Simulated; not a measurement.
Computed results, one entry a study.

### Simulated STM of Nb(100)-p(2x2)-C, top site

The cell holds 21 atoms: 20 Nb and 1 C. Cell: a = 6.600 Å, b = 6.600 Å, c = 26.048 Å, α = 90.0°, β = 90.0°, γ = 90.0°. Vacuum lies along c.

| Property | Result |
| --- | --- |
| method | plane-wave DFT, LDA, built-in PAW; Tersoff-Hamann images (and 1 further level or step) |
| program | unnamed code |
| settings of one run | cutoff 420 eV, 10×10×1 k-mesh, Fermi-Dirac occupations, smearing width 0.05 eV, surface Nb(100)-p(2x2)-C, top site, biases (-0.3, -1, -2, 0.3, 1, 2) V, heights (2.5, 4) Å |
| cost | 4 runs, 9.2 min in all on 4 threads of Arm Neoverse V2, shared host (the runs of this entry) |
| notes | The program’s warnings: k point list ram cut and xc potential rough in thin density. The in-plane cell was held at the value typed in, not relaxed. Spin-orbit coupling is left out. |
| work function | 5.19 eV |
| filled states, sample bias -0.3 V, setpoint the mean density at 2.5 Å | corrugation 1.2 Å, highest over C |
| filled states, sample bias -0.3 V, setpoint the mean density at 4 Å | corrugation 1.0 Å, highest over C |
| filled states, sample bias -1 V, setpoint the mean density at 2.5 Å | corrugation 1.6 Å, highest over C |
| filled states, sample bias -1 V, setpoint the mean density at 4 Å | corrugation 1.3 Å, highest over C |
| filled states, sample bias -2 V, setpoint the mean density at 2.5 Å | corrugation 1.5 Å, highest over C |
| filled states, sample bias -2 V, setpoint the mean density at 4 Å | corrugation 1.2 Å, highest over C |
| empty states, sample bias +0.3 V, setpoint the mean density at 4 Å | corrugation 1.7 Å, highest over C |
| empty states, sample bias +1 V, setpoint the mean density at 2.5 Å | corrugation 1.7 Å, highest over C |
| empty states, sample bias +1 V, setpoint the mean density at 4 Å | corrugation 1.3 Å, highest over C |
| empty states, sample bias +2 V, setpoint the mean density at 2.5 Å | corrugation 0.88 Å, highest over C |
| empty states, sample bias +2 V, setpoint the mean density at 4 Å | corrugation 0.50 Å, highest over C |

The bright spots lie over C in the filled states and over C in the empty states, with corrugations from 0.50 to 1.7 Å. Between 3 and 5 Å the density falls as exp(−2κz) with κ from 1.10 to 1.35 Å⁻¹, so the current drops by a factor of 9.0 to 15 per ångström.

[Hosts, paths, dates, database ids (printed as entryN), source tags and the programs' standing remarks are cut or masked in the printed files.]
